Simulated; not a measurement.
## Simulated STM of Ag(100)-(2x1) missing row

What would an STM show on Ag(100)-(2x1) missing row at several biases?

Method: plane-wave DFT, PBEsol, built-in PAW, in the first sound run; inputs show where later runs differ.

## (1) The structure

The cell holds 7 atoms: 7 Ag. Cell: a = 5.784 Å, b = 2.892 Å, c = 23.135 Å, α = 90.0°, β = 90.0°, γ = 90.0°. Vacuum lies along c.

## (2) Relaxing the slab

The structure is relaxed first, because levels and dipoles at a surface follow the positions of the outer atoms.

The input, input.yaml:

```yaml
crystal:
  lattice:
    - [5.7841334701, 0.0, 0.0]
    - [0.0, 2.8920667351, 0.0]
    - [0.0, 0.0, 23.135]
  atoms:
    - { symbol: Ag, position: [0.25, 0.5, 0.3674086881] }
    - { symbol: Ag, position: [0.75, 0.5, 0.3674086881] }
    - { symbol: Ag, position: [0.0, 0.0, 0.455802896] }
    - { symbol: Ag, position: [0.5, 0.0, 0.455802896] }
    - { symbol: Ag, position: [0.25, 0.5, 0.544197104] }
    - { symbol: Ag, position: [0.75, 0.5, 0.544197104] }
    - { symbol: Ag, position: [0.0, 0.0, 0.6325913119] }
kpoints:
  mp_grid: { grid: [5, 10, 1] }
hamiltonian:
  xc: pbesol
scf:
  occupations: { method: fermi_dirac, width: 0.1 }
  convergence: { dr2_threshold: 1.0e-08 }
efield:
  axis: 3
  dipole_correction: true
  ramp_position: 0.97
  ramp_width: 0.06
relax:
  f_tol: 0.015
  max_steps: 90
  constraints: [{ sites: [0, 1, 2, 3] }]
output:
  write_potential: true
  write_density: true
  volumetric_format: npy
```

Started as:

```
> dft run input.yaml --threads 4 --pin off --max-ram 6144MiB --backend cpu --events-out ev --progress --plain --runs-dir out
```

Numbers of over 12 decimals in the logs are rounded to 6 here.

Output:

```text
Engine: dft, aarch64-unknown-linux-gnu
Pseudopotentials: kind: paw
Pseudopotential: Ag, paw, valence charge 19, recommended cutoff 420 eV (normal), Ag.paw
Functional definition: PBEsol
  exchange = pbesol_x
  correlation = pbesol_c
Crystal: 7 atoms, lattice volume = 387.005 Å³
Basis set: ecut = 420 eV, 7567 PW (Γ), exchange–correlation on 80×40×320 points (8 copies of the dense FFT grid, shifted against one another)
Bands: 80, of which v1, the nominal top of the filled ones, is band 67 counted from 1 (66 counted from 0)
Symmetry: 4 space group operations
Space group: Pmm2 (ITA 25), of the structure as read, at distance tolerance 7.3e-5 Å
k-points: 18 of 50
Non-local potential: Ag, projectors of the file, l = 0: 3, l = 1: 2, l = 2: 2, l = 3: 1
PAW form: soft (Blöchl's): semilocal exchange-correlation on the pseudo side does not see the compensation charge
PAW frozen core: Ag, regenerated for the run's functional, and the local potential with it (the file was generated under x = pbe(κ = 0.804, μ = 0.219515), c = pbe(β = 0.066725))
PAW one-centre angular grid: Ag, 590 points (default); XC on 64 Gauss nodes
Initial density: superposition of atomic densities (neutral atoms: chi_scale 0, normalization atom), corrected by the library's trained network
Initial wavefunctions: pseudopotential atomic-orbital guess
Functional: x = pbesol(κ = 0.804, μ = 0.123457), c = pbesol(β = 0.046)
SCF iter   1: F=—  HF=-52653.091258 eV  |F-HF|=—  |Δ(HF+E_count)|=         —  Δρ=4.87e-3  dr2=9.04e-2  ethr=1.77e-3  p=0.018 e·Å  D=8.61e-3 V/Å  ΔV_dip=-0.20 eV  dr2_dipole=9.07e-4  V_vac-E_F(+/−)=4.17/4.36 eV  ⟨swp⟩=8.1  Hψ=6099  notcnv=0  defer=32
efield: sawtooth ramp at fractional position 0.9700 (set: `efield.ramp_position`, or a place that a band, a saddle search or an elastic batch's reference lends), width 0.0600; the density the first Hamiltonian is built on has a dipole p = 0.018 e·Å; the dipole correction subtracts the counter field D = 8.61e-3 V/Å, which shifts the + side's vacuum level by -0.20 eV against the − side's; the planar-averaged density in the ramp window peaks in size at 4.1e-6 e/Å³
preconditioner: auto → LDOS  [metal: Δε(μ)=0.118 eV  Ē_g=8.506 eV  σ=0.100 eV  W_gap=0.28  n_scr=66 (ndim 8)  ℏωp=16.6 eV  f_vac=0.627  D(μ)=2.39/eV (n_scr^D=6)  β→1.0]
SCF iter   2: F=—  HF=-52653.117068 eV  |F-HF|=—  |Δ(HF+E_count)|=   2.58e-2  Δρ=6.99e-3  dr2=1.49e-1  ethr=6.80e-5  p=0.014 e·Å  D=6.78e-3 V/Å  ΔV_dip=-0.16 eV  dr2_dipole=9.98e-6  V_vac-E_F(+/−)=4.21/4.37 eV  ⟨swp⟩=2.3  Hψ=3029  notcnv=0  defer=74
SCF iter   3: F=—  HF=-52653.073345 eV  |F-HF|=—  |Δ(HF+E_count)|=   4.37e-2  Δρ=8.57e-4  dr2=2.52e-3  ethr=6.80e-5  p=0.014 e·Å  D=6.54e-3 V/Å  ΔV_dip=-0.15 eV  dr2_dipole=1.15e-6  V_vac-E_F(+/−)=4.18/4.33 eV  ⟨swp⟩=2.0  Hψ=2714  notcnv=0  defer=74
SCF iter   4: F=—  HF=-52653.072561 eV  |F-HF|=—  |Δ(HF+E_count)|=   7.84e-4  Δρ=1.97e-4  dr2=1.36e-4  ethr=1.89e-6  p=0.014 e·Å  D=6.39e-3 V/Å  ΔV_dip=-0.15 eV  dr2_dipole=3.01e-6  V_vac-E_F(+/−)=4.18/4.32 eV  ⟨swp⟩=3.5  Hψ=3260  notcnv=0  defer=73
SCF iter   5: F=—  HF=-52653.072534 eV  |F-HF|=—  |Δ(HF+E_count)|=   2.67e-5  Δρ=5.12e-5  dr2=9.57e-6  ethr=1.02e-7  p=0.013 e·Å  D=6.29e-3 V/Å  ΔV_dip=-0.15 eV  dr2_dipole=5.26e-8  V_vac-E_F(+/−)=4.18/4.32 eV  ⟨swp⟩=2.0  Hψ=2558  notcnv=0  defer=73
SCF iter   6: F=—  HF=-52653.072407 eV  |F-HF|=—  |Δ(HF+E_count)|=   1.27e-4  Δρ=1.65e-5  dr2=1.29e-6  ethr=7.20e-9  p=0.013 e·Å  D=6.26e-3 V/Å  ΔV_dip=-0.14 eV  dr2_dipole=4.01e-8  V_vac-E_F(+/−)=4.18/4.32 eV  ⟨swp⟩=2.6  Hψ=2691  notcnv=0  defer=73
SCF iter   7: F=—  HF=-52653.072407 eV  |F-HF|=—  |Δ(HF+E_count)|=   1.26e-7  Δρ=3.43e-6  dr2=8.09e-8  ethr=9.72e-10  p=0.013 e·Å  D=6.24e-3 V/Å  ΔV_dip=-0.14 eV  dr2_dipole=1.36e-9  V_vac-E_F(+/−)=4.18/4.32 eV  ⟨swp⟩=2.0  Hψ=2021  notcnv=0  defer=73
SCF iter   8: F=—  HF=-52653.072407 eV  |F-HF|=—  |Δ(HF+E_count)|=   5.02e-8  Δρ=1.57e-6  dr2=1.01e-8  ethr=7.52e-12  p=0.013 e·Å  D=6.22e-3 V/Å  ΔV_dip=-0.14 eV  dr2_dipole=1.00e-10  V_vac-E_F(+/−)=4.17/4.32 eV  ⟨swp⟩=9.1  Hψ=9024  notcnv=0
SCF iter   9: F=-52653.072407 eV  HF=-52653.072407 eV  |F-HF|=5.04e-9  |Δ(HF+E_count)|=   8.66e-9  Δρ=4.74e-7  dr2=9.41e-10  ethr=7.52e-12  p=0.013 e·Å  D=6.22e-3 V/Å  ΔV_dip=-0.14 eV  dr2_dipole=4.22e-13  V_vac-E_F(+/−)=4.17/4.32 eV  ⟨swp⟩=8.1  Hψ=8351  notcnv=0
SCF 1 converged in 9 iterations: F = -52653.072407 eV  dr2 = 9.41e-10
  greatest PAW one-centre occupation: 1.001 electrons in one spin orbital (limit 2), on the Ag atom at site 3 (counted from 0), in its partial waves of l = 0
relax step   1: F+E_penalty+E_count = -52653.07240688 eV  Δ(F+E_penalty+E_count) = +0.000e0 eV  max|allowed force component| = 6.232e-1 eV/Å  Δτ_max = 0.0000 Å  (9 SCF iters, accepted)
Initial density: handed on by an earlier stage of this run
Initial wavefunctions: those handed on with the density
iter 1 solved again at ethr=4.26e-5 eV; its pass at ethr=3.10e-3 eV (dr2=5.66e-2 eV) is discarded
SCF iter   1: F=—  HF=-52653.160102 eV  |F-HF|=—  |Δ(HF+E_count)|=         —  Δρ=3.12e-3  dr2=4.55e-2  ethr=4.26e-5  p=0.013 e·Å  D=6.22e-3 V/Å  ΔV_dip=-0.14 eV  dr2_dipole=1.70e-3  V_vac-E_F(+/−)=4.15/4.29 eV  ⟨swp⟩=2.0  Hψ=5518  notcnv=0  defer=77
efield: sawtooth ramp at fractional position 0.9700 (set: `efield.ramp_position`, or a place that a band, a saddle search or an elastic batch's reference lends), width 0.0600; the density the first Hamiltonian is built on has a dipole p = 0.013 e·Å; the dipole correction subtracts the counter field D = 6.22e-3 V/Å, which shifts the + side's vacuum level by -0.14 eV against the − side's; the planar-averaged density in the ramp window peaks in size at 6.8e-7 e/Å³
preconditioner: auto → LDOS  [metal: Δε(μ)=0.032 eV  Ē_g=8.655 eV  σ=0.100 eV  W_gap=0.08  n_scr=66 (ndim 8)  ℏωp=16.6 eV  f_vac=0.632  D(μ)=2.33/eV (n_scr^D=6)  β→1.0]
SCF iter   2: F=—  HF=-52653.161046 eV  |F-HF|=—  |Δ(HF+E_count)|=   9.43e-4  Δρ=3.56e-3  dr2=5.18e-2  ethr=3.42e-5  p=0.006 e·Å  D=2.96e-3 V/Å  ΔV_dip=-0.07 eV  dr2_dipole=2.17e-3  V_vac-E_F(+/−)=4.26/4.32 eV  ⟨swp⟩=2.2  Hψ=2688  notcnv=0  defer=77
SCF iter   3: F=—  HF=-52653.147274 eV  |F-HF|=—  |Δ(HF+E_count)|=   1.38e-2  Δρ=6.11e-4  dr2=2.20e-3  ethr=3.42e-5  p=0.013 e·Å  D=6.08e-3 V/Å  ΔV_dip=-0.14 eV  dr2_dipole=2.74e-4  V_vac-E_F(+/−)=4.18/4.32 eV  ⟨swp⟩=2.0  Hψ=2656  notcnv=0  defer=77
[...]
SCF iter   4: F=—  HF=-52653.152588 eV  |F-HF|=—  |Δ(HF+E_count)|=   1.72e-4  Δρ=1.77e-4  dr2=9.84e-5  ethr=5.18e-7  p=0.013 e·Å  D=5.85e-3 V/Å  ΔV_dip=-0.14 eV  dr2_dipole=1.27e-6  V_vac-E_F(+/−)=4.19/4.33 eV  ⟨swp⟩=2.2  Hψ=2452  notcnv=0  defer=79
SCF iter   5: F=—  HF=-52653.152626 eV  |F-HF|=—  |Δ(HF+E_count)|=   3.84e-5  Δρ=2.91e-5  dr2=2.71e-6  ethr=7.40e-8  p=0.012 e·Å  D=5.80e-3 V/Å  ΔV_dip=-0.13 eV  dr2_dipole=1.35e-8  V_vac-E_F(+/−)=4.19/4.33 eV  ⟨swp⟩=2.3  Hψ=2469  notcnv=0  defer=79
SCF iter   6: F=—  HF=-52653.152387 eV  |F-HF|=—  |Δ(HF+E_count)|=   2.39e-4  Δρ=1.07e-5  dr2=5.26e-7  ethr=2.03e-9  p=0.012 e·Å  D=5.79e-3 V/Å  ΔV_dip=-0.13 eV  dr2_dipole=3.85e-9  V_vac-E_F(+/−)=4.19/4.33 eV  ⟨swp⟩=2.0  Hψ=2490  notcnv=0  defer=79
SCF iter   7: F=—  HF=-52653.152387 eV  |F-HF|=—  |Δ(HF+E_count)|=   8.07e-8  Δρ=3.03e-6  dr2=3.09e-8  ethr=3.95e-10  p=0.012 e·Å  D=5.77e-3 V/Å  ΔV_dip=-0.13 eV  dr2_dipole=2.50e-10  V_vac-E_F(+/−)=4.19/4.33 eV  ⟨swp⟩=2.1  Hψ=2108  notcnv=0  defer=79
SCF iter   8: F=-52653.152387 eV  HF=-52653.152387 eV  |F-HF|=6.78e-9  |Δ(HF+E_count)|=   8.70e-9  Δρ=6.28e-7  dr2=1.73e-9  ethr=7.52e-12  p=0.012 e·Å  D=5.76e-3 V/Å  ΔV_dip=-0.13 eV  dr2_dipole=5.09e-11  V_vac-E_F(+/−)=4.19/4.33 eV  ⟨swp⟩=9.1  Hψ=8741  notcnv=0
SCF 3 converged in 8 iterations: F = -52653.152387 eV  dr2 = 1.73e-9
relax step   3: F+E_penalty+E_count = -52653.15238738 eV  Δ(F+E_penalty+E_count) = -5.614e-3 eV  max|allowed force component| = 1.636e-2 eV/Å  Δτ_max = 0.0756 Å  (8 SCF iters, accepted)
SCF iter   1: F=—  HF=-52653.152751 eV  |F-HF|=—  |Δ(HF+E_count)|=         —  Δρ=2.09e-4  dr2=1.63e-4  ethr=1.33e-6  p=0.012 e·Å  D=5.76e-3 V/Å  ΔV_dip=-0.13 eV  dr2_dipole=2.54e-7  V_vac-E_F(+/−)=4.20/4.33 eV  ⟨swp⟩=2.9  Hψ=3017  notcnv=0  defer=82
efield: sawtooth ramp at fractional position 0.9700 (set: `efield.ramp_position`, or a place that a band, a saddle search or an elastic batch's reference lends), width 0.0600; the density the first Hamiltonian is built on has a dipole p = 0.012 e·Å; the dipole correction subtracts the counter field D = 5.76e-3 V/Å, which shifts the + side's vacuum level by -0.13 eV against the − side's; the planar-averaged density in the ramp window peaks in size at 2.6e-7 e/Å³
preconditioner: auto → LDOS  [metal: Δε(μ)=0.007 eV  Ē_g=8.703 eV  σ=0.100 eV  W_gap=0.02  n_scr=66 (ndim 8)  ℏωp=16.6 eV  f_vac=0.634  D(μ)=2.29/eV (n_scr^D=6)  β→1.0]
SCF iter   2: F=—  HF=-52653.152778 eV  |F-HF|=—  |Δ(HF+E_count)|=   2.67e-5  Δρ=1.85e-4  dr2=1.93e-4  ethr=1.23e-7  p=0.013 e·Å  D=5.98e-3 V/Å  ΔV_dip=-0.14 eV  dr2_dipole=2.18e-5  V_vac-E_F(+/−)=4.19/4.33 eV  ⟨swp⟩=2.6  Hψ=2857  notcnv=0  defer=82
SCF iter   3: F=—  HF=-52653.152740 eV  |F-HF|=—  |Δ(HF+E_count)|=   3.76e-5  Δρ=5.44e-5  dr2=1.17e-5  ethr=1.23e-7  p=0.012 e·Å  D=5.76e-3 V/Å  ΔV_dip=-0.13 eV  dr2_dipole=6.09e-7  V_vac-E_F(+/−)=4.19/4.33 eV  ⟨swp⟩=2.0  Hψ=2394  notcnv=0  defer=82
SCF iter   4: F=—  HF=-52653.152554 eV  |F-HF|=—  |Δ(HF+E_count)|=   1.87e-4  Δρ=3.90e-5  dr2=4.74e-6  ethr=8.79e-9  p=0.012 e·Å  D=5.79e-3 V/Å  ΔV_dip=-0.13 eV  dr2_dipole=4.95e-9  V_vac-E_F(+/−)=4.19/4.33 eV  ⟨swp⟩=2.4  Hψ=2461  notcnv=0  defer=82
SCF iter   5: F=—  HF=-52653.152553 eV  |F-HF|=—  |Δ(HF+E_count)|=   9.32e-7  Δρ=1.47e-5  dr2=6.90e-7  ethr=3.56e-9  p=0.012 e·Å  D=5.78e-3 V/Å  ΔV_dip=-0.13 eV  dr2_dipole=9.65e-10  V_vac-E_F(+/−)=4.19/4.33 eV  ⟨swp⟩=2.0  Hψ=2230  notcnv=0  defer=82
SCF iter   6: F=—  HF=-52653.152552 eV  |F-HF|=—  |Δ(HF+E_count)|=   1.24e-7  Δρ=4.42e-6  dr2=6.26e-8  ethr=5.19e-10  p=0.012 e·Å  D=5.78e-3 V/Å  ΔV_dip=-0.13 eV  dr2_dipole=3.38e-14  V_vac-E_F(+/−)=4.19/4.33 eV  ⟨swp⟩=2.0  Hψ=2455  notcnv=0  defer=82
SCF iter   7: F=-52653.152552 eV  HF=-52653.152552 eV  |F-HF|=2.98e-10  |Δ(HF+E_count)|=   9.58e-9  Δρ=1.06e-6  dr2=3.54e-9  ethr=7.52e-12  p=0.012 e·Å  D=5.78e-3 V/Å  ΔV_dip=-0.13 eV  dr2_dipole=1.44e-11  V_vac-E_F(+/−)=4.19/4.33 eV  ⟨swp⟩=7.1  Hψ=9676  notcnv=0
SCF 4 converged in 7 iterations: F = -52653.152552 eV  dr2 = 3.54e-9
relax step   4: F+E_penalty+E_count = -52653.15255248 eV  Δ(F+E_penalty+E_count) = -1.651e-4 eV  max|allowed force component| = 3.037e-3 eV/Å  Δτ_max = 0.0098 Å  (7 SCF iters, accepted)
NSCF: frozen V_eff on 18 k-points
the band table was solved once a step of the walk had ended and its energy, with any forces and stress, was formed, with the checks that follow a solve (7481 applications of the Hamiltonian). They found nothing against the state; the energy, forces and stress were not computed again (output.eigenvalues in the input reference)
WARN: The output density's exchange-correlation potential varies sharply where the density is thin. Do not read a vacuum level from v_tot or v_xc, or from such a field of the output density. On a cell that repeats whose density bears no net charge and no dipole along the vacuum's axis use v_es (v_loc + v_h of the components); under efield.dipole_correction with no amplitude use v_es + v_field, which holds any externa [...]
SCF converged after 7 iterations
Free energy (F): -52653.152552 eV
Harris-Foulkes:  -52653.152552 eV  (|F-HF|=2.98e-10)
Internal energy: -52653.079431 eV  (E = F + TS)
E sigma→0 (E₀):  -52653.115992 eV
Entropy (-TS):   -0.073122 eV (-10.446 meV/atom)
Fermi energy:    2.365191 eV
Dipole field:    D = 0.005786 V/Å  (p = 0.012376 e·Å, saw-weighted, corrected)
Work function:   Φ+ = 4.1927 eV   Φ− = 4.3266 eV
Levels:          The Fermi level and band energies are counted from a zero that moves with the ramp; work functions are not
--- Per-component energies (eV) ---
  E_band       = -3603.794656
  E_kinetic    = 3690.259128
  E_local      = -193602.118692  (includes V_loc(G=0)·N_el)
  E_nonlocal   = 580.857214
  E_hartree    = 95122.719684
  E_xc         = -1280.778938
  E_vxc        = -1633.702753  (∫ρ·V_xc dr)
  E_paw        = -26845.540718  (= ΣΔE_a)
  E_vpaw       = -2884.909785  (= ΣTr[D̂ρ^β])
  E_aug_tail   = 0.002080  (compensation charges beyond the density's cutoff)
  E_efield     = 0.000036  (sawtooth field / dipole correction)
  E_vefield    = 0.377157  (∫n·V_field dr)
  E_ewald      = 69679.261601
  E_core_change = 2.259173  (= ΣΔE_core)
  E_smearing   = -0.073122  (= −TS)
  E_closure    = -0.000000  (closes the sum)
  Σ components = -52653.152552   (vs F -52653.152552, Δ=0.00e0)
--- Forces (eV/Å), atoms counted from 1 ---
  atom   1  Ag    -0.01252394     0.00000000     0.27293332
  atom   2  Ag     0.01252394     0.00000000     0.27293332
  atom   3  Ag     0.00000000    -0.00000000    -0.29532368
  atom   4  Ag     0.00000000    -0.00000000    -0.24725571
  atom   5  Ag     0.00147824    -0.00000000    -0.00303694
  atom   6  Ag    -0.00147824     0.00000000    -0.00303694
  atom   7  Ag     0.00000000     0.00000000     0.00277370
  max |Σ_I F_I| component: 1.29e-5 eV/Å
--- Band table (eV; the first three rows and the last of 18) ---
  k-point 0: bands = [... 63 lower, -0.4225, -0.3747, 0.2294, 1.9113, 2.1913, 2.5248, 2.8043, 3.8603, ... 9 higher]
  k-point 1: bands = [... 63 lower, -0.5203, -0.4127, 0.6083, 2.1799, 2.4082, 2.8946, 3.1727, 4.1215, ... 9 higher]
  k-point 2: bands = [... 63 lower, -0.5064, -0.3946, 1.3007, 2.7982, 2.9571, 3.7009, 4.1777, 4.7669, ... 9 higher]
  k-point 17: bands = [... 63 lower, 2.7551, 2.8656, 3.4136, 3.6252, 3.9657, 4.2235, 5.2647, 5.6724, ... 9 higher]
--- Relaxed structure (4 steps of the walk, 4 accepted, 0 SCFs on fresh bases) ---
  F+E_penalty+E_count = -52653.15255248 eV   max|allowed force component| = 3.037e-3 eV/Å
  atoms:
    - { symbol: Ag, position: [0.25, 0.500000, 0.367409] }
    - { symbol: Ag, position: [0.75, 0.500000, 0.367409] }
    - { symbol: Ag, position: [0.0, 0.0, 0.455802896] }
    - { symbol: Ag, position: [0.5, 0.0, 0.455802896] }
    - { symbol: Ag, position: [0.257107, 0.500000, 0.542067] }
    - { symbol: Ag, position: [0.742893, 0.500000, 0.542067] }
    - { symbol: Ag, position: [0.0, -5.063811638296318e-18, 0.621188] }
```

Elapsed: 45 s, on 4 threads of Arm Neoverse V2, shared host; peak memory 1.1 GiB.

Relaxation path:

```
step  energy less that of the first step (eV)  largest force component (eV/Å)
   1                                   0.0000                          0.6232
   2                                  -0.0744                          0.1248
   3                                  -0.0800                          0.0164
   4                                  -0.0801                          0.0030
```

The run keeps the 4 symmetry operations that it works with, so distortions that break them were not tested.

The atoms that moved most (Å):

```
atom      dx     dy      dz  length
 Ag7   0.000  0.000  -0.264   0.264
 Ag5   0.041  0.000  -0.049   0.064
 Ag6  -0.041  0.000  -0.049   0.064
```

This step gave:

| Property | Result |
| --- | --- |
| energy at zero smearing | -52653.1160 eV |
| work function, upper face | 4.193 eV |
| work function, lower face | 4.327 eV |
| dipole along the normal | 0.01238 e·Å |
| step between the vacuum levels | -0.1339 eV |

The relaxation took 4 steps and lowered the energy by 0.080 eV; the largest force on the free atoms ends at 0.0030 eV/Å.

The work function of the upper face is 4.19 eV.

[end of part 1 of 3]

[Logs are printed without paths, hosts, clocks, repeated set-up lines and the standing remarks that a program may print on its own settings, such as how far it seeks lower states.]

[Hosts, paths, dates, database ids (printed as entryN), source tags and the programs' standing remarks are cut or masked in the printed files.]
